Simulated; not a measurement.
**Phonons of Pt(111) film of 3 layers**

The plan: relax Pt(111) film of 3 layers, check its phonons, and, if the lattice is stable, compute its Eliashberg function and ρ(T).

Method: DFT PBE, scalar-relativistic, plane waves, PAW.

Most raw output is cut from this account.

### Step 1. The starting structure

The cell holds 3 atoms: 3 Pt. Its edges and angles: a = 2.772 Å, b = 2.772 Å, c = 15.526 Å, α = 90.0°, β = 90.0°, γ = 120.0°. It derives from Pt. Vacuum lies along c.

As a file:

```cif
data_structure
_symmetry_space_group_name_H-M 'P 1'
_symmetry_Int_Tables_number 1
_cell_length_a 2.7719
_cell_length_b 2.7719
_cell_length_c 15.5264
_cell_angle_alpha 90.000
_cell_angle_beta 90.000
_cell_angle_gamma 120.000
_cell_volume 103.31
loop_
_atom_site_label
_atom_site_type_symbol
_atom_site_fract_x
_atom_site_fract_y
_atom_site_fract_z
_atom_site_occupancy
Pt1 Pt 0.00000 0.00000 0.35423 1
Pt2 Pt 0.33333 0.66667 0.50000 1
Pt3 Pt 0.66667 0.33333 0.64577 1
```

### Step 2. Relaxation

The structure is brought to rest under this functional.

Input file input.yaml:

```yaml
crystal:
  lattice:
    - [2.77186, 0.0, 0.0]
    - [-1.38593, 2.4005, 0.0]
    - [0.0, 0.0, 15.52643]
  atoms:
    - { symbol: Pt, position: [0.0, 0.0, 0.35423477] }
    - { symbol: Pt, position: [0.33333333, 0.66666667, 0.5] }
    - { symbol: Pt, position: [0.66666667, 0.33333333, 0.64576523] }
  periodic: [true, true, false]
kpoints:
  mp_grid: { grid: [12, 12, 1] }
hamiltonian:
  xc: pbe
scf:
  occupations: { method: gaussian, width: 0.1 }
output:
  forces: true
  stress: true
  eigenvalues: true
  write_density: true
  write_potential: true
  elf: true
  volumetric_format: npy
relax:
  adjacent_minimum: "off"
  f_tol: 0.005
  max_steps: 80
  cell: { stress_2d_tol: 0.02 }
```

Launch:

```bash
$ dft run input.yaml --threads 4 --pin off --max-ram 16384MiB --backend cpu --events-out ev --progress --plain --runs-dir out
```

Run time: 24 s. Hardware: 4 threads of Arm Neoverse V1, shared host; peak memory 0.58 GiB.

Step by step:

```csv
step,energy less that of the first step (eV),largest force component (eV/Å),volume (Å³)
1,0.0000,0.5329,218.60
2,-0.1313,0.1653,206.68
3,-0.1383,0.0012,208.18
4,-0.1384,0.0045,207.89
5,-0.1384,0.0000,207.97
6*,-0.1371,0.0000,207.97
7,-0.1371,0.0000,207.99
8*,-0.1371,0.0000,207.99
```

Relaxation steps marked * repeat the geometry before them on a plane-wave basis chosen anew for their cell, so energy and pressure can jump there.

Forces are held to the 12 operations that the run works with; a distortion that breaks them can't arise in this run.

```csv
cell as run,before,after,change
a (Å),2.772,2.704,-2.5 %
b (Å),2.772,2.704,-2.5 %
```

The atoms that moved most (Å, along periodic axes as changes of fractional coordinates times the final cell, across vacuum about the mean position):

```csv
atom,dx,dy,dz,length
Pt3,0.000,0.000,0.152,0.152
Pt1,0.000,0.000,-0.152,0.152
```

The relaxed structure:

```
Pt
1.0
     2.70379    0.00000    0.00000
    -1.35189    2.34155    0.00000
     0.00000    0.00000   32.85285
Pt
3
Direct
  0.00000 0.00000 0.16279
  0.33333 0.66667 0.23630
  0.66667 0.33333 0.30981
```

Numbers from this step:

* metallic on mesh: yes
* gap on the k-mesh: 0 eV

ELF in the ca plane at fractional y = 0.000, with atoms of Pt within 0.2 Å of it. It is the smooth field of the valence electrons, not physical close to the nuclei.

Ten even steps from '0' (0.00) to '9' (0.68), each cell a mean:
```
00000000012358998533333222234433100000000000
00000000012347887433344322334433210000000000
00000000001344554333455433445543210000000000
00000000001234443334666433456643210000000000
00000000001234443334565433456543210000000000
00000000012345775433444333344443210000000000
00000000012358998533333322334433210000000000
00000000012469999633333211234433100000000000
```
Columns run along c (16.0 Å, from fractional 0.00 to 0.49 of the cell), rows up along a (2.7 Å). Atoms in or near the plane, at fractional coordinates: Pt at (0.16, 0.00).

Electrostatic potential energy in the ca plane at fractional y = 0.000, with atoms of Pt within 0.2 Å of it. With pseudopotentials it is smooth inside the atoms' cores, unlike the true potential.

Ten even steps from '0' (-62 eV) to '9' (0 eV), each cell a mean:
```
99999999999961000689988999998999999999999999
99999999999984113799878899887899999999999999
99999999999997667898756899865689999999999999
99999999999999888998534788743589999999999999
99999999999998778998645788754689999999999999
99999999999986325898767899877789999999999999
99999999999972001689888999988899999999999999
99999999999950000589999999999999999999999999
```
Columns run along c (16.0 Å, from fractional 0.00 to 0.49 of the cell; values clipped at the 3rd and 97th percentile), rows up along a (2.7 Å). Atoms in or near the plane, at fractional coordinates: Pt at (0.16, 0.00).

Valence density in the ca plane at fractional y = 0.000, with atoms of Pt within 0.2 Å of it. It is the smooth field of the valence electrons, not physical close to the nuclei.

Ten steps, logarithmic in the rise over the least value, from '0' (0 e/Å³) to '9' (11 e/Å³), each cell a mean:
```
00000000000258998532232211223221000000000000
00000000000136886422343322234321000000000000
00000000000124554323455322355431000000000000
00000000000122333223566433456532000000000000
00000000000123443223565433456532000000000000
00000000000135675323444322344421000000000000
00000000000247997532333222233321000000000000
00000000000258998532222211222221000000000000
```
Columns run along c (16.0 Å, from fractional 0.00 to 0.49 of the cell), rows up along a (2.7 Å). Atoms in or near the plane, at fractional coordinates: Pt at (0.16, 0.00).

### Step 3. Tight relaxation

No force is left; the cell is relaxed once more with another smearing and tight thresholds.

input.yaml, the sections that differ from step 2:

```yaml
crystal:
  lattice:
    - [2.7037880253, 0.0, 0.0]
    - [-1.3518940126, 2.3415491163, 0.0]
    - [0.0, 0.0, 32.8528545601]
  atoms:
    - { symbol: Pt, position: [0.0, 0.0, 0.1627928721] }
    - { symbol: Pt, position: [0.3333333333, 0.6666666667, 0.2363026015] }
    - { symbol: Pt, position: [0.6666666667, 0.3333333333, 0.309812331] }
  periodic: [true, true, false]
scf:
  occupations: { method: methfessel_paxton, width: 0.2 }
relax:
  adjacent_minimum: "off"
  f_tol: 0.001
  max_steps: 60
  cell: { stress_2d_tol: 0.002 }
# kpoints, hamiltonian, output: as in step 2
```

Run time: 14 s. Hardware: 4 threads; peak memory 0.57 GiB.

Little changed from the start: no atom moved by 0.005 Å and no cell edge by 0.1 %.

Valence density in the ca plane at fractional y = 0.000, with atoms of Pt within 0.2 Å of it. It is the smooth field of the valence electrons, not physical close to the nuclei.

Ten steps, logarithmic in the rise over the least value, from '0' (0 e/Å³) to '9' (11 e/Å³), each cell a mean:
```
00000000000258998532232211223221000000000000
00000000000136886422343322234321000000000000
00000000000124554323455322355431000000000000
00000000000122333223566433456532000000000000
00000000000123443223565433456532000000000000
00000000000135675323444322344421000000000000
00000000000247997532333222233321000000000000
00000000000258998532222211222221000000000000
```
Columns run along c (16.0 Å, from fractional 0.00 to 0.49 of the cell), rows up along a (2.7 Å). Atoms in or near the plane, at fractional coordinates: Pt at (0.16, 0.00).

ELF in the ca plane at fractional y = 0.000, with atoms of Pt within 0.2 Å of it. It is the smooth field of the valence electrons, not physical close to the nuclei.

Values, 5 rows by 16 columns, each cell a mean:
```
0.00 0.00 0.01 0.11 0.38 0.65 0.34 0.24 0.21 0.19 0.28 0.20 0.04 0.00 0.00 0.00
0.00 0.00 0.01 0.08 0.27 0.37 0.25 0.32 0.29 0.26 0.35 0.23 0.05 0.00 0.00 0.00
0.00 0.00 0.01 0.07 0.24 0.29 0.22 0.39 0.33 0.29 0.42 0.25 0.06 0.00 0.00 0.00
0.00 0.00 0.01 0.09 0.31 0.48 0.28 0.28 0.26 0.23 0.30 0.22 0.05 0.00 0.00 0.00
0.00 0.00 0.01 0.12 0.41 0.67 0.37 0.24 0.20 0.17 0.28 0.19 0.04 0.00 0.00 0.00
```
Columns run along c (16.0 Å, from fractional 0.00 to 0.49 of the cell), rows up along a (2.7 Å). Atoms in or near the plane, at fractional coordinates: Pt at (0.16, 0.00).

Electrostatic potential energy in the ca plane at fractional y = 0.000, with atoms of Pt within 0.2 Å of it. With pseudopotentials it is smooth inside the atoms' cores, unlike the true potential.

Ten even steps from '0' (-62 eV) to '9' (0 eV), each cell a mean:
```
99999999999961000689988999998999999999999999
99999999999984113799878899887899999999999999
99999999999997667898756899865689999999999999
99999999999999888998534788743589999999999999
99999999999998778998645788754689999999999999
99999999999986325898767899877789999999999999
99999999999972001689888999988899999999999999
99999999999950000589999999999999999999999999
```
Columns run along c (16.0 Å, from fractional 0.00 to 0.49 of the cell; values clipped at the 3rd and 97th percentile), rows up along a (2.7 Å). Atoms in or near the plane, at fractional coordinates: Pt at (0.16, 0.00).

### Step 4. Lattice stability: q 2×2×1, k 6×6×1

Before any scattering is computed, the phonons show whether the structure is a minimum.

Input file input.yaml:

```yaml
crystal:
  lattice:
    - [2.7034446818, 0.0, 0.0]
    - [-1.3517223409, 2.3412517722, 0.0]
    - [0.0, 0.0, 32.8528545601]
  atoms:
    - { symbol: Pt, position: [0.0, 0.0, 0.1627956174] }
    - { symbol: Pt, position: [0.3333333333, 0.6666666667, 0.2363026015] }
    - { symbol: Pt, position: [0.6666666667, 0.3333333333, 0.3098095857] }
  periodic: [true, true, false]
kpoints:
  mp_grid: { grid: [6, 6, 1] }
hamiltonian:
  xc: pbe
scf:
  occupations: { method: methfessel_paxton, width: 0.2 }
output:
  eigenvalues: true
phonons:
  method: dfpt
  qmesh: [2, 2, 1]
  temperatures: { t_max: 1000, t_step: 50 }
  qpath:
    path:
      - [0.0, 0.0, 0.0]
      - [0.5, 0.0, 0.0]
      - [0.33333333, 0.33333333, 0.0]
      - [0.0, 0.0, 0.0]
    npoints: 10
```

It took 58 s on 4 threads; peak memory 0.84 GiB.

This step gave:

```
zero point energy                                                              : 0.05989 eV/cell
share of imaginary modes in the plain interpolation between solved wavevectors : 0.0076
highest frequency, solved or plainly interpolated                              : 208.4 cm⁻¹
```

Solved on the 2×2×1 mesh alone; all other wavevectors are interpolated. Phonon branches along the path, in cm⁻¹:

```csv
point,branch 1,branch 2,branch 3,branch 4,branch 5,branch 6,branch 7,branch 8,branch 9
Γ,0,0,0,14,14,58,58,81,134
halfway,39,61,82,86,89,99,107,137,154
M,59,71,93,121,121,136,139,150,208
halfway,63,70,95,126,126,136,149,158,203
K,68,68,97,131,131,137,150,187,187
halfway,46,65,82,98,99,107,124,139,164
Γ,0,0,0,14,14,58,58,81,134
```

The modes, Pt has structure finer than the step of the table below, so its rows give means over 5 cm⁻¹, whole bins alone (the curve runs from -25.3 to 224 cm⁻¹). Peaks (cm⁻¹: height): 64.2: 0.136, 94.0: 0.115, 122.2: 0.105, 134.8: 0.126, 147.3: 0.0918, 196.0: 0.0327.

Phonopy on the run's constants, 21x21x1 mesh, Gaussian sigma 2.0 cm⁻¹. Modes, Pt against wavenumber; means over each step:

wavenumber (cm⁻¹), modes, Pt (1/cm⁻¹/cell) and a bar:
```
      -20      0.001 
      -15      0.006 #
      -10      0.002 
       -5      0.004 #
        0      0.002 #
        5      0.000 
       10      0.002 #
       15      0.004 #
       20      0.009 ##
       25      0.009 ##
       30      0.014 ###
       35      0.012 ###
       40      0.020 #####
       45      0.022 #####
       50      0.027 ######
       55      0.045 ##########
       60      0.104 ########################
       65      0.130 ##############################
       70      0.086 ####################
       75      0.036 ########
       80      0.036 ########
       85      0.040 #########
       90      0.081 ###################
       95      0.100 #######################
      100      0.054 ############
      105      0.037 ########
      110      0.051 ############
      115      0.064 ###############
      120      0.094 ######################
      125      0.089 #####################
      130      0.084 ###################
      135      0.113 ##########################
      140      0.076 #################
      145      0.075 #################
      150      0.069 ################
      155      0.019 ####
      160      0.014 ###
      165      0.015 ###
      170      0.013 ###
      175      0.013 ###
      180      0.013 ###
      185      0.012 ###
      190      0.018 ####
      195      0.030 #######
      200      0.027 ######
      205      0.021 #####
      210      0.006 #
      215      0.000 
      220      0.000
```

No LO-TO term; unit eigenvectors of the mass-weighted matrix. Modes at Γ:

```csv
mode,frequency (cm⁻¹),symmetry
1,0.0,unnamed
2,0.0,unnamed
3,0.0,unnamed
4,13.7,Eg
5,13.7,Eg
6,58.4,Eu
7,58.4,Eu
8,80.8,A1g
9,134.2,A2u
```

Displacements in mode 5 (13.7 cm⁻¹), the largest set to 1:
```
Pt1  0.81  1.00  0.00
Pt2  0.00  0.00  0.00
Pt3 -0.81 -1.00  0.00
```

Displacements in mode 7 (58.4 cm⁻¹), the largest set to 1:
```
Pt1 -0.50 -0.41  0.00
Pt2  1.00  0.81  0.00
Pt3 -0.50 -0.41  0.00
```

Among the solved wavevectors the lowest mode, translations apart, is 13.7 cm⁻¹, so these are real on this k mesh.

### Step 5. Coupling and resistivity: q 2×2×1, k 6×6×1, scattering 12×12×1

A first run on coarse meshes.

Edit input.yaml of step 4 so:

```diff
@@ -29 +29,5 @@
     npoints: 10
+  electrical_resistivity:
+    mesh: [12, 12, 1]
+    temperatures: [20.0, 50.0, 77.0, 100.0, 150.0, 200.0, 300.0, 400.0, 600.0, 800.0]
+  electron_occupations: "off"
```

Run time: 55 s. Hardware: 4 threads; peak memory 0.85 GiB.

The run ended with an error.

The program's message: “electrical resistivity: the mode of lowest frequency at the wavevector [0.0000, 0.0833, 0.0000] is imaginary, -15.20 cm⁻¹ (written negative): every mode at the wavevectors of the force constants' own …”

The run stops because a mode is imaginary on the scattering mesh, where no scattering rate is defined; denser k meshes, other smearings and, between solved wavevectors, finer q meshes show whether the instability is real.

### Step 6. Resistivity: q 3×3×1, k 9×9×1, scattering 18×18×1

The next rung changes the q mesh, which sets the reach of the force constants and couplings; the k mesh of the density and its response; the scattering mesh, which samples the Fermi surface.

Edit input.yaml of step 5 so:

```diff
@@ -11,3 +11,3 @@
 kpoints:
-  mp_grid: { grid: [6, 6, 1] }
+  mp_grid: { grid: [9, 9, 1] }
 hamiltonian:
@@ -20,3 +20,3 @@
   method: dfpt
-  qmesh: [2, 2, 1]
+  qmesh: [3, 3, 1]
   temperatures: { t_max: 1000, t_step: 50 }
@@ -30,4 +30,3 @@
   electrical_resistivity:
-    mesh: [12, 12, 1]
+    mesh: [18, 18, 1]
     temperatures: [20.0, 50.0, 77.0, 100.0, 150.0, 200.0, 300.0, 400.0, 600.0, 800.0]
-  electron_occupations: "off"
```

The job ended after 3.6 min (4 threads; peak memory 2.5 GiB).

The run ended with an error.

The program's message: “electrical resistivity: the phonon self-energy gives or leaves a mode of imaginary frequency on the scattering mesh, on its own coarse k mesh or nearer the zone's centre than that mesh's first points: …”

The self-energy step leaves a mode imaginary somewhere between the solved wavevectors, and the run stops; that can be an artefact of the interpolation at long waves.

### Step 7. Results

| Property | Result |
| --- | --- |
| phonon run of the rows without a label of their own | PBE, q 2×2×1, k 6×6×1 |
| softest mode on the q mesh | 13.7 cm⁻¹ at q = (0, 0, 0) |
| highest frequency, solved or plainly interpolated | 208 cm⁻¹ |

In words: No coupling constant or resistivity was obtained: the scattering run stopped at an imaginary mode. Spin–orbit coupling, left out here, matters for Pt. The structure was built by hand as an ordered model, and its stability against other phases was not tested.

[Logs are printed without paths, hosts, clocks, repeated set-up lines and the standing remarks that a program may print on its own settings, such as how far it seeks lower states.]

[Hosts, paths, dates, database ids (printed as entryN), source tags and the programs' standing remarks are cut or masked in the printed files.]
